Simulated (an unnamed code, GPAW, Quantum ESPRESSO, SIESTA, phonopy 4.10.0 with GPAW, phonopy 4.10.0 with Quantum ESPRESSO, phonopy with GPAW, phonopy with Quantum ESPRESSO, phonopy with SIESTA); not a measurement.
**CsSbTe3 (Pm-3m): frozen phonons in the unit cell**

Is this structure of CsSbTe3 (Pm-3m) stable at the zone centre, and do the programs agree?

Calculated with Quantum ESPRESSO 7.5; DFT PBE, plane waves, GBRV ultrasoft pseudopotentials (first level).

Most raw output is cut from this account.

The structure was built from a prototype and need not be the compound's stable phase.

### 1. The starting structure

It takes space group Pm-3m (No. 221, cubic). The conventional cell has a = 5.762 Å, b = 5.762 Å, c = 5.762 Å, α = 90.00°, β = 90.00°, γ = 90.00°. Nearest to Cs lie 12 Te at 4.07 Å. Nearest to Sb lie 6 Te at 2.88 Å. Nearest to Te lie 2 Sb at 2.88 Å and 4 Cs at 4.07 Å. Farther neighbours and most contacts between anions are not listed.

### 2. A first look

A cheap run with smearing and empty bands tells whether the crystal has a gap, which sets the smearing width and the k meshes later on.

This step: DFT PBE, scalar-relativistic, plane waves, PAW; PAW set soft_1 (unnamed code).

input.yaml reads:

```yaml
crystal:
  lattice:
    - [5.7618, 0.0, 0.0]
    - [0.0, 5.7618, 0.0]
    - [0.0, 0.0, 5.7618]
  atoms:
    - { symbol: Cs, position: [0.0, 0.0, 0.0] }
    - { symbol: Sb, position: [0.5, 0.5, 0.5] }
    - { symbol: Te, position: [0.5, 0.5, 0.0] }
    - { symbol: Te, position: [0.5, 0.0, 0.5] }
    - { symbol: Te, position: [0.0, 0.5, 0.5] }
kpoints:
  mp_grid: { grid: [4, 4, 4] }
hamiltonian:
  xc: pbe
  pseudopotentials: { kind: paw, paw: { folder: soft_1 } }
scf:
  occupations: { method: gaussian, width: 0.1 }
output:
  forces: true
  stress: true
  eigenvalues: true
```

Command:

```
$ dft run input.yaml --threads 4 --pin off --max-ram 9216MiB --backend cpu --events-out ev --progress --plain --runs-dir out
```

The job ended after 1.8 s (4 threads of Arm Neoverse V1, shared host; peak memory 0.54 GiB).

Numbers from this step:

```yaml
pressure: 2.504 GPa
volume_per_atom: 38.26 Å³
gap_on_the_k_mesh: 0 eV
```

No gap opens on this mesh, so smearing is kept; the start stands at 2.5 GPa.

### 3. The level's own cell, Quantum ESPRESSO PBE

A level has its own equilibrium cell, which is sought here; levels that aren't relaxed below take the first one's cell. Plane waves with GBRV ultrasoft potentials: the basis doesn't move with the atoms and converges with the cutoff.

This step: DFT PBE, plane waves, GBRV ultrasoft pseudopotentials (Quantum ESPRESSO 7.5).

relax.py reads:

```python
import os
import numpy as np
from ase.io import read, write
from ase.calculators.espresso import Espresso, EspressoProfile
from ase.constraints import FixSymmetry
from ase.optimize import BFGS
from ase.filters import FrechetCellFilter

def calculator(label):
    return Espresso(profile=EspressoProfile(command='mpirun -n 4 pw.x -nk 4', pseudo_dir=os.path.abspath('pseudo')), directory=label,
                    pseudopotentials={'Cs': 'Cs.upf', 'Sb': 'Sb.upf', 'Te': 'Te.upf'}, kpts=(6, 6, 6),
                    input_data=dict(ecutwfc=54.0, ecutrho=324.0, occupations='smearing', smearing='fd', degauss=0.00735, conv_thr=1e-10,
                                    mixing_beta=0.7, electron_maxstep=200, tprnfor=True, tstress=True, disk_io='none'))

atoms = read('POSCAR')
atoms.set_constraint(FixSymmetry(atoms, symprec=1e-3))
atoms.calc = calculator('relax')
opt = BFGS(FrechetCellFilter(atoms), trajectory='relax.traj')
if not opt.run(fmax=0.002, steps=80):
    raise RuntimeError('relaxation not converged')
print('cell', atoms.cell.cellpar().round(4), 'volume per atom', round(atoms.get_volume() / len(atoms), 4))
```

POSCAR reads:

```
Cs Sb Te
 1.0000000000000000
     5.7618000000000000    0.0000000000000000    0.0000000000000000
     0.0000000000000000    5.7618000000000000    0.0000000000000000
     0.0000000000000000    0.0000000000000000    5.7618000000000000
 Cs  Sb  Te 
   1   1   3
Direct
  0.0000000000000000  0.0000000000000000  0.0000000000000000
  0.5000000000000000  0.5000000000000000  0.5000000000000000
  0.5000000000000000  0.5000000000000000  0.0000000000000000
  0.5000000000000000  0.0000000000000000  0.5000000000000000
  0.0000000000000000  0.5000000000000000  0.5000000000000000
```

Command:

```
$ python relax.py
```

Step by step:

| step | energy less that of the first step (eV) | volume (Å³) |
| --- | --- | --- |
| 1 | 0.0000 | 191.28 |
| 2 | -0.0182 | 192.37 |
| 3 | -0.1434 | 207.48 |
| 4 | -0.1450 | 209.28 |
| 5 | -0.1450 | 209.52 |

| conventional cell, symmetrised | before | after | change |
| --- | --- | --- | --- |
| a (Å) | 5.762 | 5.939 | +3.1 % |
| b (Å) | 5.762 | 5.939 | +3.1 % |
| c (Å) | 5.762 | 5.939 | +3.1 % |
| volume (Å³/atom) | 38.26 | 41.90 | +9.5 % |

The relaxed structure:

```xyz
5
Lattice="5.9394 0.0000 0.0000 0.0000 5.9394 0.0000 0.0000 0.0000 5.9394" Properties=species:S:1:pos:R:3 pbc="T T T"
Cs    0.0000    0.0000    0.0000
Sb    2.9697    2.9697    2.9697
Te    2.9697    2.9697    0.0000
Te    2.9697    0.0000    2.9697
Te    0.0000    2.9697    2.9697
```

Numbers from this step:

- volume per atom: 41.90 Å³

The cutoff is raised for this step, since the stress converges more slowly than the forces and a low one would shrink the cell.

### 4. Forces on displaced atoms, Quantum ESPRESSO PBE (own cell)

At the zone centre all cells move alike, so single atoms of the unit cell are moved, by 0.02 Å along the few directions that symmetry leaves unlike.

forces.py reads:

```python
import os
import numpy as np
from ase.io import read, write
from ase.calculators.espresso import Espresso, EspressoProfile
from glob import glob

def calculator(label):
    return Espresso(profile=EspressoProfile(command='mpirun -n 4 pw.x -nk 4', pseudo_dir=os.path.abspath('pseudo')), directory=label,
                    pseudopotentials={'Cs': 'Cs.upf', 'Sb': 'Sb.upf', 'Te': 'Te.upf'}, kpts=(6, 6, 6),
                    input_data=dict(ecutwfc=40.0, ecutrho=240.0, occupations='smearing', smearing='fd', degauss=0.00735, conv_thr=1e-10,
                                    mixing_beta=0.7, electron_maxstep=200, tprnfor=True, tstress=False, disk_io='none'))

forces = []
for name in sorted(glob('POSCAR-*')):
    atoms = read(name, format='vasp')
    atoms.calc = calculator(name.replace('POSCAR', 'disp'))
    forces.append(atoms.get_forces())
    print(name, 'energy', round(atoms.get_potential_energy(), 6), 'eV  largest force', round(float(abs(forces[-1]).max()), 5), 'eV/A', flush=True)
np.save('forces.npy', np.array(forces))
```

POSCAR reads:

```
Cs Sb Te
 1.0000000000000000
     5.9393810999999985    0.0000000000000000    0.0000000000000000
     0.0000000000000000    5.9393810999999985    0.0000000000000000
     0.0000000000000000    0.0000000000000000    5.9393810999999985
 Cs  Sb  Te 
   1   1   3
Direct
  0.0000000000000000  0.0000000000000000  0.0000000000000000
  0.5000000000000000  0.5000000000000000  0.5000000000000000
  0.5000000000000000  0.5000000000000000  0.0000000000000000
  0.5000000000000000  0.0000000000000000  0.5000000000000000
  0.0000000000000000  0.5000000000000000  0.5000000000000000
```

displace.py reads:

```python
import phonopy
from phonopy.interface.calculator import read_crystal_structure, write_supercells_with_displacements

cell, info = read_crystal_structure('POSCAR', interface_mode='vasp')
ph = phonopy.Phonopy(cell, supercell_matrix=[1, 1, 1], primitive_matrix='P')
ph.generate_displacements(distance=0.02)
write_supercells_with_displacements('vasp', ph.supercell, ph.supercells_with_displacements)
ph.save('phonopy_disp.yaml')
print(len(ph.supercells_with_displacements), 'displaced supercells of', len(ph.supercell), 'atoms')
```

Command:

```
$ python displace.py
$ python forces.py
```

The largest force components lie between 0.012 and 0.050 eV/Å. The forces are taken at 40 Ry, well under the cutoff of the relaxation, so they carry a larger basis error.

### 5. Force constants by phonopy, Quantum ESPRESSO PBE (own cell)

Forces over shifts give the constants, symmetry fills in the rest, and the drift of the forces is removed so that the acoustic modes vanish at Γ.

phonons.py reads:

```python
import numpy as np
import phonopy

ph = phonopy.load('phonopy_disp.yaml', produce_fc=False, is_nac=False)
f = np.load('forces.npy')
ph.forces = f - f.mean(axis=1, keepdims=True)
ph.produce_force_constants()
ph.symmetrize_force_constants()
ph.run_qpoints([[0, 0, 0]])
print('THz', np.round(ph.qpoints.frequencies[0], 3))
ph.set_irreps([0, 0, 0], degeneracy_tolerance=0.05)
ph.show_irreps()
```

Command:

```
$ python phonons.py
```

Numbers from this step:

```yaml
highest_optical_zone_centre_mode_no_lo_to_term: 45.28 cm⁻¹
lowest_optical_zone_centre_mode: -85.57 cm⁻¹
```

No LO-TO term; unit eigenvectors of the mass-weighted matrix. Modes at Γ, with each element's share of the kinetic energy (negative means imaginary):

| mode | frequency (cm⁻¹) | symmetry | Cs % | Sb % | Te % |
| --- | --- | --- | --- | --- | --- |
| 1 | -85.6 | T1u | 0 | 78 | 22 |
| 2 | -85.6 | T1u | 0 | 78 | 22 |
| 3 | -85.6 | T1u | 0 | 78 | 22 |
| 4 | -25.8 | T1u | 3 | 0 | 96 |
| 5 | -25.8 | T1u | 3 | 0 | 96 |
| 6 | -25.8 | T1u | 3 | 0 | 96 |
| 7 | -20.0 | T2u | 0 | 0 | 100 |
| 8 | -20.0 | T2u | 0 | 0 | 100 |
| 9 | -20.0 | T2u | 0 | 0 | 100 |
| 10 | 0.0 | T1u | 21 | 19 | 60 |
| 11 | 0.0 | T1u | 21 | 19 | 60 |
| 12 | 0.0 | T1u | 21 | 19 | 60 |
| 13 | 45.3 | T1u | 76 | 3 | 21 |
| 14 | 45.3 | T1u | 76 | 3 | 21 |
| 15 | 45.3 | T1u | 76 | 3 | 21 |

Displacements in mode 3 (-85.6 cm⁻¹), the largest set to 1:
```
Cs1  0.00 -0.02 -0.05
Sb2  0.00  0.32  1.00
Te3  0.00 -0.10 -0.31
Te4  0.00 -0.10 -0.29
Te5  0.00 -0.10 -0.29
```

Displacements in mode 13 (45.3 cm⁻¹), the largest set to 1:
```
Cs1  0.00  0.46  1.00
Sb2  0.00 -0.10 -0.21
Te3  0.00 -0.17 -0.08
Te4  0.00 -0.04 -0.38
Te5  0.00 -0.17 -0.38
```

The lowest optical mode at Γ is imaginary, 86i cm⁻¹.

### 6. Displaced cells, GPAW PBE dzp

Atomic orbitals (dzp) on a grid make a smaller and less complete basis than plane waves.

This step: DFT PBE, scalar-relativistic, numerical atomic orbitals (dzp), GPAW PAW setups (GPAW 26.7.0).

forces.py reads:

```python
import os
import numpy as np
from ase.io import read, write
from gpaw import GPAW, FermiDirac
from glob import glob
from ase.parallel import parprint, world

def calculator(label):
    return GPAW(mode='lcao', basis='dzp', h=0.14, xc='PBE', kpts={'size': (6, 6, 6), 'gamma': True},
                occupations=FermiDirac(0.1), convergence={'density': 1e-7}, maxiter=200, txt=label + '.txt')

forces = []
for name in sorted(glob('POSCAR-*')):
    atoms = read(name, format='vasp')
    atoms.calc = calculator(name.replace('POSCAR', 'disp'))
    forces.append(atoms.get_forces())
    parprint(name, 'energy', round(atoms.get_potential_energy(), 6), 'eV  largest force', round(float(abs(forces[-1]).max()), 5), 'eV/A', flush=True)
if world.rank == 0:
    np.save('forces.npy', np.array(forces))
```

POSCAR is that of step 4.

displace.py is that of step 4.

Command:

```
$ python displace.py
$ mpirun -n 4 gpaw python forces.py
```

Worked out from the results:

* net force left over, by displaced cell: 0.02909, 0.00362, 0.00901 eV/Å

The largest force components lie between 0.014 and 0.059 eV/Å. The forces don't sum to zero: up to 0.029 eV/Å is left over, a ripple of the grid that the frequencies inherit.

### 7. From forces to phonons, GPAW PBE dzp

phonons.py is that of step 5.

Command:

```
$ python phonons.py
```

Numbers from this step:

```yaml
highest_optical_zone_centre_mode_no_lo_to_term: -18.8 cm⁻¹
lowest_optical_zone_centre_mode: -93.23 cm⁻¹
```

No LO-TO term; unit eigenvectors of the mass-weighted matrix. The modes at Γ (shares of kinetic energy by element, %) (negative means imaginary):

| mode | frequency (cm⁻¹) | symmetry | Cs % | Sb % | Te % |
| --- | --- | --- | --- | --- | --- |
| 1 | -93.2 | T1u | 0 | 77 | 23 |
| 2 | -93.2 | T1u | 0 | 77 | 23 |
| 3 | -93.2 | T1u | 0 | 77 | 23 |
| 4 | -44.7 | T2u | 0 | 0 | 100 |
| 5 | -44.7 | T2u | 0 | 0 | 100 |
| 6 | -44.7 | T2u | 0 | 0 | 100 |
| 7 | -42.4 | T1u | 15 | 0 | 85 |
| 8 | -42.4 | T1u | 15 | 0 | 85 |
| 9 | -42.4 | T1u | 15 | 0 | 85 |
| 10 | -18.8 | T1u | 64 | 4 | 33 |
| 11 | -18.8 | T1u | 64 | 4 | 33 |
| 12 | -18.8 | T1u | 64 | 4 | 33 |
| 13 | 0.0 | T1u | 21 | 19 | 60 |
| 14 | 0.0 | T1u | 21 | 19 | 60 |
| 15 | 0.0 | T1u | 21 | 19 | 60 |

Displacements in mode 2 (-93.2 cm⁻¹), the largest set to 1:
```
Cs1 -0.04  0.00  0.00
Sb2  1.00  0.00  0.00
Te3 -0.33  0.00  0.00
Te4 -0.33  0.00  0.00
Te5 -0.24  0.00  0.00
```

Displacements in mode 12 (-18.8 cm⁻¹), the largest set to 1:
```
Cs1  1.00 -0.18  0.12
Sb2 -0.25  0.05 -0.03
Te3 -0.50  0.09  0.02
Te4 -0.50 -0.04 -0.06
Te5  0.20  0.09 -0.06
```

The highest optical mode goes from 45 cm⁻¹ in the first level to 19i cm⁻¹ in the same cell.

### 8. The two compared: Quantum ESPRESSO PBE GBRV ultrasoft 40 (own cell) and GPAW PBE dzp

Both runs label their modes, so like is set beside like.

Numbers from this step:

| Item | Value |
| --- | --- |
| root-mean-square difference | 35.53 cm⁻¹ |
| largest difference | 64.08 cm⁻¹ |

Optical modes, paired by symmetry label. Frequencies side by side, by row:

| q (reciprocal lattice) | mode | Quantum ESPRESSO PBE GBRV ultrasoft 40 (own cell) (cm⁻¹) | GPAW PBE dzp (cm⁻¹) |
| --- | --- | --- | --- |
| 0 0 0 | 1 | -85.57 | -93.23 |
| 0 0 0 | 2 | -85.57 | -93.23 |
| 0 0 0 | 3 | -85.57 | -93.23 |
| 0 0 0 | 4 | -25.82 | -42.39 |
| 0 0 0 | 5 | -25.82 | -42.39 |
| 0 0 0 | 6 | -25.82 | -42.39 |
| 0 0 0 | 7 | -19.97 | -44.67 |
| 0 0 0 | 8 | -19.97 | -44.67 |
| 0 0 0 | 9 | -19.97 | -44.67 |
| 0 0 0 | 13 | 45.28 | -18.8 |
| 0 0 0 | 14 | 45.28 | -18.8 |
| 0 0 0 | 15 | 45.28 | -18.8 |

The largest difference on the solved modes is 64.1 cm⁻¹, 75 % of the first level's largest frequency in size, on a mode that goes from 45 to 19i cm⁻¹.

### 9. All levels side by side

Results are set side by side.

Optical modes at the zone centre, no LO-TO term. Levels:

| level | volume (Å³/atom) | highest (cm⁻¹) | median (cm⁻¹) | lowest optical (cm⁻¹) | imaginary modes |
| --- | --- | --- | --- | --- | --- |
| Quantum ESPRESSO PBE GBRV ultrasoft 40 (own cell) | 41.9 | 45.3 | -22.9 | -85.6 | 9 |
| GPAW PBE dzp | 41.9 | -18.8 | -43.5 | -93.2 | 12 |

The highest mode spans -18.8 to 45.3 cm⁻¹ over the rows.

### 10. Results

```yaml
space_group_after_relaxation: Pm-3m
highest_and_lowest_optical_mode_quantum_espresso_pbe_gbrv_ultrasoft_40_own_cell: 45 and -86 cm⁻¹
highest_and_lowest_optical_mode_gpaw_pbe_dzp: -19 and -93 cm⁻¹
highest_optical_zone_centre_mode_no_lo_to_term_first_level: 45.3 cm⁻¹
```

What this shows: With Quantum ESPRESSO PBE the optical modes of CsSbTe3 at the zone centre run from 86i to 45 cm⁻¹, so the structure is a saddle point at this level. In the first level's cell, GPAW PBE dzp misses Quantum ESPRESSO PBE GBRV ultrasoft 40 by 42 % of its largest frequency in size (root mean square). Imaginary modes count as negative numbers here; near zero a small change of the force constants moves a frequency far, so these shares overstate differences in soft modes and another measure could rank the levels otherwise. The forces of GPAW PBE dzp don't sum to zero, a ripple of the grid, which takes part in the differences above. Run on this crystal but set aside and not shown: SIESTA PBE TZP (a faulty published potential; it missed the first level by 59 % in the root mean square). Every level has imaginary modes at the zone centre, so this structure is a saddle point. Left out of this account: PBE with numerical atomic orbitals (TZP), PseudoDojo NC converted to PSML, since a potential file or the pair correction is known to be faulty here. What is said of the levels holds for those shown. These are harmonic frequencies at zero temperature: anharmonic shifts and linewidths and thermal expansion are left out. Spin-orbit coupling is left out, which can matter for the heavy elements here. The functional closes or nearly closes the gap here, so the crystal was run with smearing as for a metal, whatever it is in nature. The structure is a hypothetical one, built on a prototype. The electrons are smeared by 0.1 eV in the forces, which acts like an electron temperature; in a metal or semimetal, modes can move by several per cent with it and with the k mesh.

[Host names and launcher messages were left out of these logs when they were recorded.]

[Logs are printed without paths, hosts, clocks, repeated set-up lines and the standing remarks that a program may print on its own settings, such as how far it seeks lower states.]

[Hosts, paths, dates, database ids (printed as entryN), source tags and the programs' standing remarks are cut or masked in the printed files.]
